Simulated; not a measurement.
**GaS/GaS (GaSe type bilayer): band gap by G0W0 on PBE**

Wanted: the fundamental gap of GaS/GaS (GaSe type bilayer) with a many-body correction, and what it costs.

Method: PBE, then G0W0 on it, plane waves, PAW.

This is a report of a sequence of runs, with most program output left out.

### Step 1. Starting point

The cell holds 8 atoms: 4 Ga and 4 S. Cell: a = 3.591 Å, b = 3.591 Å, c = 49.100 Å, α = 90.0°, β = 90.0°, γ = 120.0°. Regions: layer 1 (GaS), 4 atoms (2 Ga and 2 S); layer 2 (GaS), 4 atoms (2 Ga and 2 S). Vacuum lies along c.

The structure was relaxed with PBE-D3(BJ). The runs that relaxed it are not among those shown. The Coulomb interaction is cut off across the vacuum.

### Step 2. The PBE band structure

The cheap functional maps the bands first; the places of the edges decide which points the dearer methods must see.

This step: DFT, PBE, plane waves, PAW; PAW set soft_1.

Contents of input.yaml:

```yaml
crystal:
  lattice:
    - [3.5909812061, 0.0, 0.0]
    - [-1.795490603, 3.109880949, 0.0]
    - [0.0, 0.0, 49.1]
  atoms:
    - { symbol: Ga, position: [0.3333333333, 0.6666666667, 0.4404064274] }
    - { symbol: Ga, position: [0.3333333333, 0.6666666667, 0.3905247651] }
    - { symbol: S, position: [0.6666666667, 0.3333333333, 0.4626274404] }
    - { symbol: S, position: [0.6666666667, 0.3333333333, 0.3682742222] }
    - { symbol: Ga, position: [0.0, 0.0, 0.6094752349] }
    - { symbol: Ga, position: [0.0, 0.0, 0.5595935726] }
    - { symbol: S, position: [0.6666666667, 0.3333333333, 0.6317257778] }
    - { symbol: S, position: [0.6666666667, 0.3333333333, 0.5373725596] }
  periodic: [true, true, false]
kpoints:
  mp_grid: { grid: [6, 6, 1] }
  band_path:
    path:
      - [0, 0, 0]
      - [0.5, 0, 0]
      - [0.3333333333333, 0.3333333333333, 0]
      - [0, 0, 0]
    npoints: 10
hamiltonian:
  xc: pbe
  pseudopotentials: { kind: paw, paw: { folder: soft_1 } }
scf:
  occupations: { method: fermi_dirac, width: 0.02 }
  n_extra_bands: 6
output:
  eigenvalues: true
  write_density: true
  write_potential: true
  elf: true
  volumetric_format: npy
```

Command:

```sh
> dft run input.yaml --threads 4 --pin off --max-ram 17510MiB --backend cpu --events-out ev --progress --plain --runs-dir out
```

Wall time 18 s (4 threads of Arm Neoverse N1, shared host); peak memory 1 GiB.

Numbers from this step:

```
filled bands                    : 38
gap                             : 2.227 eV
valence top at                  : k = (0.067, 0.067, 0.000)
conduction bottom at            : M
least direct gap                : 2.346 eV
cell height                     : 49.10 Å
thickness between outer atoms   : 12.94 Å
ionisation potential (top face) : 6.040 eV
electron affinity (top face)    : 3.813 eV
```

The gap is indirect, with the least direct gap 0.12 eV higher.

The electronic bands at the labelled points (eV, zero at the top of the highest nominally filled band):

```tsv
point	band 35	band 36	band 37	band 38	band 39	band 40	band 41	band 42
Γ	-0.94	-0.94	-0.57	-0.06	2.28	2.53	3.41	3.47
halfway	-1.62	-1.60	-0.48	-0.16	2.93	3.05	3.31	3.38
M	-2.12	-1.90	-1.45	-1.38	2.23	2.36	2.53	2.61
halfway	-2.05	-1.73	-1.43	-1.39	2.72	2.78	3.19	3.37
K	-1.92	-1.59	-1.59	-1.58	2.50	2.50	3.66	3.66
halfway	-2.19	-2.18	-0.52	-0.24	3.49	3.56	3.73	3.83
Γ	-0.94	-0.94	-0.57	-0.06	2.28	2.53	3.41	3.47
```

ELF in the ca plane at fractional y = 0.333, with atoms of S within 0.2 Å of it. It is the smooth field of the valence electrons, not physical close to the nuclei.

Ten even steps from '0' (0.00) to '9' (0.93), each cell a mean:
```
00000000000000024688888632111247888873015888
00000000000000247999668741000268857995028996
00000000000001258997106752000367302996028970
00000000000000257998327751000268514996028982
00000000000000136899888741001258888984017998
00000000000000012467776432222235777752003677
00000000000000000012232223454222332100000122
00000000000000000000122223554222211000000001
00000000000000001234554322343223555420001345
```
Columns run along c (16.0 Å, from fractional 0.22 to 0.54 of the cell), rows up along a (3.6 Å). Atoms in or near the plane, at fractional coordinates: S at (0.46, 0.67), S at (0.37, 0.67), S at (0.54, 0.67).

Electrostatic potential energy in the ca plane at fractional y = 0.333, with atoms of S within 0.2 Å of it. With pseudopotentials it is smooth inside the atoms' cores, unlike the true potential.

Values in eV, 5 rows by 16 columns, each cell a mean:
```
  0   0   0   0   0   0  -4 -26 -10  -3  -3 -13 -24  -2  -1 -20
  0   0   0   0   0   0  -9 -42 -21  -2  -2 -26 -40  -6  -2 -36
  0   0   0   0   0   0  -4 -28 -11  -3  -3 -14 -26  -3  -1 -21
  0   0   0   0   0   0  -1  -4  -9  -5  -6  -8  -4  -1  -1  -3
  0   0   0   0   0   0  -1  -4  -9  -5  -6  -8  -3  -1  -1  -3
```
Columns run along c (16.0 Å, from fractional 0.22 to 0.54 of the cell; values clipped at the 3rd and 97th percentile), rows up along a (3.6 Å). Atoms in or near the plane, at fractional coordinates: S at (0.46, 0.67), S at (0.37, 0.67), S at (0.54, 0.67).

### Step 3. The quasiparticle correction

G0W0 replaces the xc potential by the self-energy, built once from these orbitals. Only a window of levels is corrected, while the sums run over the empty bands that the input names. This step takes PAW set soft_1 files.

This step: G0W0 on PBE, plane waves, PAW; PAW set soft_1.

input.yaml, the sections that differ from step 2:

```yaml
kpoints:
  mp_grid: { grid: [6, 6, 1] }
scf:
  occupations: { method: fixed }
  convergence: { dr2_threshold: 1.0e-10 }
gw:
  n_empty_bands: 507
  ecut_chi: 55.0
  qp_bands: [v2, c2]
  qp_kpoints: band_edges
  screening: { model: contour_deformation }
# crystal, hamiltonian: as in step 2
# output: removed
```

The job ended after 12 min (4 threads; peak memory 4.4 GiB; 45 min of CPU time).

Numbers from this step:

| Property | Result |
| --- | --- |
| bands summed | 545 |
| plane waves in the screening matrix | 503 |
| q-points in the mesh | 36 |
| G0W0 gap on the mesh | 3.253 eV |
| k of the valence top | 0, 0.1667, 0 |
| k of the conduction bottom | 0, -0.5, 0 |
| starting gap on the mesh | 2.238 eV |
| Z at the valence top | 0.7645 |
| Z at the conduction bottom | 0.7900 |
| least direct G0W0 gap on the computed points | 3.723 eV |

The gap on the mesh goes from 2.24 eV to 3.25 eV, a correction of +1.02 eV. Between the two edge states, bare exchange in place of the xc potential would open the gap by 5.95 eV, and correlation takes back 4.94 eV.

Limits: finite bands, cutoff and mesh; coarse mesh for a sheet; no spin-orbit coupling. v1 is the top filled band, c1 the lowest empty one. Levels before and after the correction, in eV, zero at the valence-band top of each column:

```tsv
	conduction bottom	valence top
Kohn-Sham	2.24	0.00
G0W0	3.25	0.00
```

```tsv
	level	occupation	energy (eV)
Kohn-Sham	(0 0.167 0) v2	2	-0.405
Kohn-Sham	(0 0.167 0) v1	2	0.000
Kohn-Sham	(0 0.167 0) c1	0	3.271
Kohn-Sham	(0 0.167 0) c2	0	3.418
Kohn-Sham	(0 -0.5 0) v2	2	-1.436
Kohn-Sham	(0 -0.5 0) v1	2	-1.371
Kohn-Sham	(0 -0.5 0) c1	0	2.238
Kohn-Sham	(0 -0.5 0) c2	0	2.374
G0W0	(0 0.167 0) v2	2	-0.496
G0W0	(0 0.167 0) v1	2	0.000
G0W0	(0 0.167 0) c1	0	4.772
G0W0	(0 0.167 0) c2	0	4.959
G0W0	(0 -0.5 0) v2	2	-1.572
G0W0	(0 -0.5 0) v1	2	-1.494
G0W0	(0 -0.5 0) c1	0	3.253
G0W0	(0 -0.5 0) c2	0	3.461
```

The parts of the quasiparticle energy at the two band edges (eV; QP = start + Σx + Σc − Vxc):

```tsv
run	edge	start	Σx	Σc	Vxc	Z	QP
G0W0	valence top	-6.05	-17.00	1.68	-14.80	0.76	-6.56
G0W0	conduction bottom	-3.81	-8.21	-3.25	-11.96	0.79	-3.31
```

The mesh misses an edge: the PBE gap is 2.24 eV on it and 2.23 eV over path and its own mesh together. Taking the shift of +1.02 eV as rigid gives 3.24 eV for the zone.

### Step 4. Spin-orbit coupling

The many-body steps leave out spin-orbit coupling, so its effect is taken from a two-component run, with twice the bands.

This step: DFT, PBE with spin-orbit coupling, plane waves, PAW; PAW set soft_1.

Changes to input.yaml since step 3:

```diff
@@ -17,13 +17,19 @@
   mp_grid: { grid: [6, 6, 1] }
+  band_path:
+    path:
+      - [0.0, 0.0, 0.0]
+      - [0.5, 0.0, 0.0]
+      - [0.3333333333, 0.3333333333, 0.0]
+      - [0.0666666667, 0.0666666667, 0.0]
+    npoints: 1
 hamiltonian:
   xc: pbe
-  pseudopotentials: { kind: paw, paw: { folder: soft_1 } }
+  pseudopotentials: { kind: paw_fr, paw: { folder: soft_1 } }
 scf:
   occupations: { method: fixed }
-  convergence: { dr2_threshold: 1.0e-10 }
-gw:
-  n_empty_bands: 507
-  ecut_chi: 55.0
-  qp_bands: [v2, c2]
-  qp_kpoints: band_edges
-  screening: { model: contour_deformation }
+  n_extra_bands: 12
+magnetization:
+  noncollinear: true
+  spin_orbit: true
+output:
+  eigenvalues: true
```

Run time: 76 s. Hardware: 4 threads; peak memory 2.9 GiB.

This step gave:

```yaml
gap: 2.226 eV
valence_top_at: k = (0.067, 0.067, 0.000)
conduction_bottom_at: M
least_direct_gap: 2.344 eV
cell_height: 49.10 Å
thickness_between_outer_atoms: 12.94 Å
ionisation_potential_top_face: 6.038 eV
electron_affinity_top_face: 3.813 eV
```

The gap is that of PBE.

With spin-orbit coupling the PBE gap goes from 2.227 eV to 2.226 eV, a change of −0.001 eV, read at the same corners and edge points and on the mesh. Added to the G0W0 gap, 3.242 eV (3.253 eV on the mesh, less 0.011 eV for edges off it), it gives 3.241 eV.

### Step 5. What came out

```json
{
  "PBE gap": "2.23 eV, indirect",
  "G0W0 gap on the mesh": "3.25 eV, from k = (0.000, 0.167, 0.000) to k = (0.000, -0.500, 0.000)",
  "G0W0 gap over the zone (rigid shift)": "3.24 eV",
  "with the spin-orbit change": "3.24 eV",
  "GW settings": "6×6×1 mesh, 507 empty bands, screening to 55 eV, PAW set soft_1 files",
  "known limits": "not at the basis limit; coarse mesh for a sheet"
}
```

**Reading.** G0W0 changes the gap by +1.02 eV, from 2.24 eV to 3.25 eV on the mesh: the valence edge shifts by −0.51 eV and the conduction edge by +0.50 eV on the run's own scale; in a sheet such absolute shifts are far from their band limit. Z is 0.76 and 0.79 at the edges, as usual for well-defined quasiparticles. The GW step took 12 min, about 38 times the 18 s of the PBE step. The run is at finite bands, cutoff and mesh; with a second rung (242 bands and 30 eV gave 3.15 eV, 545 bands and 55 eV 3.25 eV), a line in one over the bands estimates the limit at 3.33 eV on this mesh. The mesh in the plane is coarse for a sheet; gap and any exciton binding can still move on denser ones.

[Paths, hosts, dates, memory and timing lines, banners, echoed tables and standing remarks are left out of the program output.]

[Logs are printed without paths, hosts, clocks, repeated set-up lines and the standing remarks that a program may print on its own settings, such as how far it seeks lower states.]

[Runs of the session that timed out or met a known fault of the program may be left out.]

[Cells called generated may have been cut or substituted from an entry of the Crystallography Open Database or the Materials Project.]

[Hosts, paths, dates, database ids (printed as entryN), source tags and the programs' standing remarks are cut or masked in the printed files.]
